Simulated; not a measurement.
# From PBE to G0W0: TeWO (2H monolayer (Janus)), part 2 of 2

Aim: the quasiparticle gap of TeWO (2H monolayer (Janus)), starting from PBE.

PBE, then G0W0 on it, plane waves, PAW. Known limits of the many-body steps: not at the basis limit; coarse mesh for a sheet; no spin-orbit coupling.

So far. Step 2 (Bands along the symmetry lines): The gap is indirect, with the least direct gap 0.90 eV higher. Step 3 (G0W0 on the 6×6×1 mesh): The gap on the mesh goes from 0.72 eV to 1.24 eV, a correction of +0.52 eV. Between the two edge states, bare exchange in place of the xc potential would open the gap by 5.55 eV, and correlation takes back 5.03 eV.

### 3. G0W0 on the 6×6×1 mesh (continued)

Level of this step: G0W0 on PBE, plane waves, PAW; PAW set soft_1.

Limits: finite bands, cutoff and mesh; coarse mesh for a sheet; no spin-orbit coupling. v1 is the top filled band, c1 the lowest empty one. Levels before and after the correction, in eV, zero at the valence-band top of each column:

```csv
,conduction bottom,valence top
Kohn-Sham,0.72,0.00
G0W0,1.24,0.00
```

```csv
,level,occupation,energy (eV)
Kohn-Sham,Γ v2,2,-1.150
Kohn-Sham,Γ v1,2,0.000
Kohn-Sham,Γ c1-c2,0,2.143
Kohn-Sham,(0 -0.5 0) v2,2,-1.489
Kohn-Sham,(0 -0.5 0) v1,2,-1.201
Kohn-Sham,(0 -0.5 0) c1,0,0.716
Kohn-Sham,(0 -0.5 0) c2,0,2.109
G0W0,Γ v2,2,-1.223
G0W0,Γ v1,2,0.000
G0W0,Γ c1-c2,0,2.878
G0W0,(0 -0.5 0) v2,2,-1.718
G0W0,(0 -0.5 0) v1,2,-1.259
G0W0,(0 -0.5 0) c1,0,1.240
G0W0,(0 -0.5 0) c2,0,2.723
```

How the two edges are built up, in eV (the quasiparticle level is the starting level plus Σx plus Σc less Vxc):

```csv
run,edge,start,Σx,Σc,Vxc,Z,QP
G0W0,valence top,-4.60,-20.00,1.18,-18.70,0.71,-4.71
G0W0,conduction bottom,-3.88,-12.94,-3.85,-17.20,0.72,-3.47
```

The mesh misses an edge: the PBE gap is 0.72 eV on it and 0.70 eV over path and its own mesh together. Taking the shift of +0.52 eV as rigid gives 1.22 eV for the zone.

### 4. What spin-orbit coupling does to the gap

The many-body steps leave out spin-orbit coupling, so its effect is taken from a two-component run, with twice the bands.

This step: DFT, PBE with spin-orbit coupling, plane waves, PAW; PAW set soft_1.

input.yaml reads:

```yaml
crystal:
  lattice:
    - [3.1874273731, 0.0, 0.0]
    - [-1.5937136866, 2.7603930778, 0.0]
    - [0.0, 0.0, 29.3]
  atoms:
    - { symbol: W, position: [0.3333333333, 0.6666666667, 0.5153992336] }
    - { symbol: O, position: [0.6666666667, 0.3333333333, 0.5520064464] }
    - { symbol: Te, position: [0.6666666667, 0.3333333333, 0.4479935536] }
  periodic: [true, true, false]
kpoints:
  mp_grid: { grid: [9, 9, 1] }
  band_path:
    path:
      - [0, 0, 0]
      - [0.5, 0, 0]
      - [0.3333333333333, 0.3333333333333, 0]
      - [0, 0, 0]
    npoints: 10
hamiltonian:
  xc: pbe
  pseudopotentials: { kind: paw_fr, paw: { folder: soft_1 } }
scf:
  occupations: { method: fermi_dirac, width: 0.02 }
  n_extra_bands: 10
magnetization:
  noncollinear: true
  spin_orbit: true
output:
  eigenvalues: true
```

Launch:

```bash
> dft run input.yaml --threads 8 --pin off --max-ram 17510MiB --backend cpu --events-out ev --progress --plain --runs-dir out
```

Numbers of over 12 decimals in the logs are rounded to 6 here.

The log of the run:

```text
[...]
non-collinear run that drives no moment, with spin-orbit: no starting moment large enough to seed its density (crystal.atoms[].spin), no starting occupations that ask for one, no magnetisation constraint and no magnetic field, so the semilocal B_xc is pinned to zero
Crystal: 3 atoms, lattice volume = 257.798 Å³
Basis set: ecut = 420 eV, 5113 PW (Γ)
Bands: 46, of which v1, the nominal top of the filled ones, is band 36 counted from 1 (35 counted from 0)
Symmetry: 6 space group operations + 6 with time reversal
[...]
k-points: 12 of 81 (time reversal used)
Projection manifold: j_resolved (fully-relativistic pseudo-atomic orbitals)
[...]
SCF iter   1: F=—  HF=-17961.945110 eV  |F-HF|=—  |Δ(HF+E_count)|=         —  Δρ=4.82e-2  dr2=1.09e1  dr2_m=0.00e0 (ungated)  ethr=3.10e-3  |M|=0.00e0 ∫|m|=0.00e0 μB  |m|>n=0.0e0 m-floor=0.0e0 τ_xc=0.0e0  β_m=0.30  ⟨swp⟩=17.8  Hψ=4560  notcnv=0  defer=1
[...]
spin=Noncollinear: Resta preconditioning applied to the charge; magnetization (m_x, m_y, m_z) channels mix plain (no charge-response kernel on spin).
SCF iter   2: F=—  HF=-17960.478506 eV  |F-HF|=—  |Δ(HF+E_count)|=    1.47e0  Δρ=2.06e-2  dr2=4.17e0  dr2_m=0.00e0 (ungated)  ethr=3.10e-3  |M|=0.00e0 ∫|m|=0.00e0 μB  |m|>n=0.0e0 m-floor=0.0e0 τ_xc=0.0e0  β_m=0.27  ⟨swp⟩=6.2  Hψ=1590  notcnv=0  defer=41
[...]
SCF iter  11: F=-17960.074628 eV  HF=-17960.074628 eV  |F-HF|=5.92e-8  |Δ(HF+E_count)|=   2.16e-7  Δρ=5.27e-6  dr2=8.09e-8  dr2_m=0.00e0 (ungated)  ethr=2.78e-10  |M|=0.00e0 ∫|m|=0.00e0 μB  |m|>n=0.0e0 m-floor=0.0e0 τ_xc=0.0e0  ⟨swp⟩=21.5  Hψ=3825  notcnv=0
SCF 1 converged in 11 iterations: F = -17960.074628 eV  dr2 = 8.09e-8
[...]
SCF converged after 11 iterations
Magnetization: |M| = 0.0000 μB,  M = (+0.0000, +0.0000, +0.0000) μB
Absolute magnetization: 0.0000 μB (∫|m|)
  site 0: m = (+0.0000, +0.0000, +0.0000) μB, |m| = 0.0000 μB  (R = 0.88 Å)
  site 1: m = (+0.0000, +0.0000, +0.0000) μB, |m| = 0.0000 μB  (R = 0.88 Å)
  site 2: m = (+0.0000, +0.0000, +0.0000) μB, |m| = 0.0000 μB  (R = 1.11 Å)
Free energy (F): -17960.074628 eV
[...]
Internal energy: -17960.074628 eV  (E = F + TS)
E sigma→0 (E₀):  -17960.074628 eV
Entropy (-TS):   -0.000000 eV (-0.000 meV/atom)
Fermi energy:    -4.302475 eV
[...]
--- Band table (eV; the first three rows and the last of 12) ---
  k-point 0: bands = [... 32 lower, -5.7096, -5.7096, -4.5696, -4.5696, -2.4767 (-2.4767°), -2.4767 (-2.4767°), -2.4321 (-2.4321°), -2.4321 (-2.4321°), ... 6 higher]
  k-point 1: bands = [... 32 lower, -5.9354, -5.8484, -4.7219, -4.7218, -2.7960 (-2.7960°), -2.6521 (-2.6521°), -2.3537 (-2.3537°), -2.2721 (-2.2722°), ... 6 higher]
  k-point 2: bands = [... 32 lower, -6.1592, -6.0542, -5.3990, -5.2942, -3.5043, -3.2493, -2.4818, -2.4745, ... 6 higher]
  k-point 11: bands = [... 32 lower, -7.5187, -7.4528, -6.0273, -5.6782, -3.8737, -3.8534, -2.9837, -2.9712, ... 6 higher]
  ° read free of the cell's end (the report's vacuum.weakly_bound_levels)
```

Wall time 19 s (8 threads of Arm Neoverse V1, shared host); peak memory 1.8 GiB; 2.4 min of CPU time.

Numbers from this step:

- filled bands: 36
- gap: 0.5427 eV
- valence top at: Γ
- conduction bottom at: k = (0.400, 0.000, 0.000)
- least direct gap: 1.378 eV
- cell height: 29.30 Å
- thickness between outer atoms: 3.048 Å
- ionisation potential (top face): 5.814 eV
- electron affinity (top face): 5.271 eV

The gap stands −0.16 eV against PBE.

With spin-orbit coupling the PBE gap goes from 0.701 eV to 0.543 eV, a change of −0.158 eV, read at the same corners and edge points and on the mesh. Added to the G0W0 gap, 1.225 eV (1.240 eV on the mesh, less 0.015 eV for edges off it), it gives 1.066 eV.

### 5. Results

```
PBE gap                              : 0.70 eV, indirect
G0W0 gap on the mesh                 : 1.24 eV, from k = Γ to k = (0.000, -0.500, 0.000)
G0W0 gap over the zone (rigid shift) : 1.22 eV
with the spin-orbit change           : 1.07 eV
GW settings                          : 6×6×1 mesh, 499 empty bands, screening to 90 eV, PAW set soft_1 files
known limits                         : not at the basis limit; coarse mesh for a sheet
```

**Reading.** G0W0 changes the gap by +0.52 eV, from 0.72 eV to 1.24 eV on the mesh: the valence edge shifts by −0.11 eV and the conduction edge by +0.41 eV on the run's own scale; in a sheet such absolute shifts are far from their band limit. Z is 0.71 and 0.72 at the edges, as usual for well-defined quasiparticles. The GW step took 3.5 min, about 63 times the 3.3 s of the PBE step. Bands and cutoff are finite, so the gap is not at the basis limit. The miss can reach some tenths of an eV and take either sign; the mesh is an error of its own. The mesh in the plane is coarse for a sheet; gap and any exciton binding can still move on denser ones.

[Paths, hosts, dates, memory and timing lines, banners, echoed tables and standing remarks are left out of the program output.]

[Logs are printed without paths, hosts, clocks, repeated set-up lines and the standing remarks that a program may print on its own settings, such as how far it seeks lower states.]

[Runs of the session that timed out or met a known fault of the program may be left out.]

[Cells called generated may have been cut or substituted from an entry of the Crystallography Open Database or the Materials Project.]

[Hosts, paths, dates, database ids (printed as entryN), source tags and the programs' standing remarks are cut or masked in the printed files.]
